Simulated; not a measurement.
Computed results, one entry a study.

```
! title: I(V) of Ru(0001) / 4.5 Å / 7 layers Tc(0001) / 4.5 Å / Ru(0001)
! method: plane-wave DFT, PBE, PAW files; density and current solved under bias between two reservoirs (Landauer), atoms on ideal sites; PAW set dft+soft_1
! program: unnamed code
! settings of one run: cutoff 500 eV, 8×8×1 k-mesh, Fermi-Dirac occupations, smearing width 0.1 eV, lead face Ru(0001), film Tc(0001), film layers 7, gap left 4.5 Å, gap right 4.5 Å, PAW set dft+soft 1
! cost: 2 runs, 36 min in all on 4 threads of Arm Neoverse V2, shared host (the runs of this entry)
! notes: The program’s warnings: xc potential rough in thin density. On every other k-point the current without the probe differs by up to 55 % (at 0.5 V), so these currents give the order of magnitude alone.
! conductance at 0 V, with the probe: 1.2e14 S/m²
! current density at 0.5 V, with the probe: 6.58e13 A/m²
! voltage drop at 0.5 V, with the probe: 0.451 V
CELL_PARAMETERS angstrom
2.70580 0.00000 0.00000
-1.35290 2.34329 0.00000
0.00000 0.00000 83.63054
ATOMIC_POSITIONS crystal
Ru 0.33333 0.66667 0.08370
Ru 0.66667 0.33333 0.10930
Ru 0.33333 0.66667 0.13490
Ru 0.66667 0.33333 0.16050
Ru 0.33333 0.66667 0.18610
Ru 0.66667 0.33333 0.21170
Ru 0.33333 0.66667 0.23730
Ru 0.66667 0.33333 0.26290
Ru 0.33333 0.66667 0.28850
Ru 0.66667 0.33333 0.31410
Ru 0.33333 0.66667 0.33970
Ru 0.66667 0.33333 0.36530
Tc 0.33333 0.66667 0.41911
Tc 0.66667 0.33333 0.44607
Tc 0.33333 0.66667 0.47304
Tc 0.66667 0.33333 0.50000
Tc 0.33333 0.66667 0.52696
Tc 0.66667 0.33333 0.55393
Tc 0.33333 0.66667 0.58089
Ru 0.66667 0.33333 0.63470
Ru 0.33333 0.66667 0.66030
Ru 0.66667 0.33333 0.68590
Ru 0.33333 0.66667 0.71150
Ru 0.66667 0.33333 0.73710
Ru 0.33333 0.66667 0.76270
Ru 0.66667 0.33333 0.78830
Ru 0.33333 0.66667 0.81390
Ru 0.66667 0.33333 0.83950
Ru 0.33333 0.66667 0.86510
Ru 0.66667 0.33333 0.89070
Ru 0.33333 0.66667 0.91630
```

[Logs are printed without paths, hosts, clocks, repeated set-up lines and the standing remarks that a program may print on its own settings, such as how far it seeks lower states.]

[Hosts, paths, dates, database ids (printed as entryN), source tags and the programs' standing remarks are cut or masked in the printed files.]
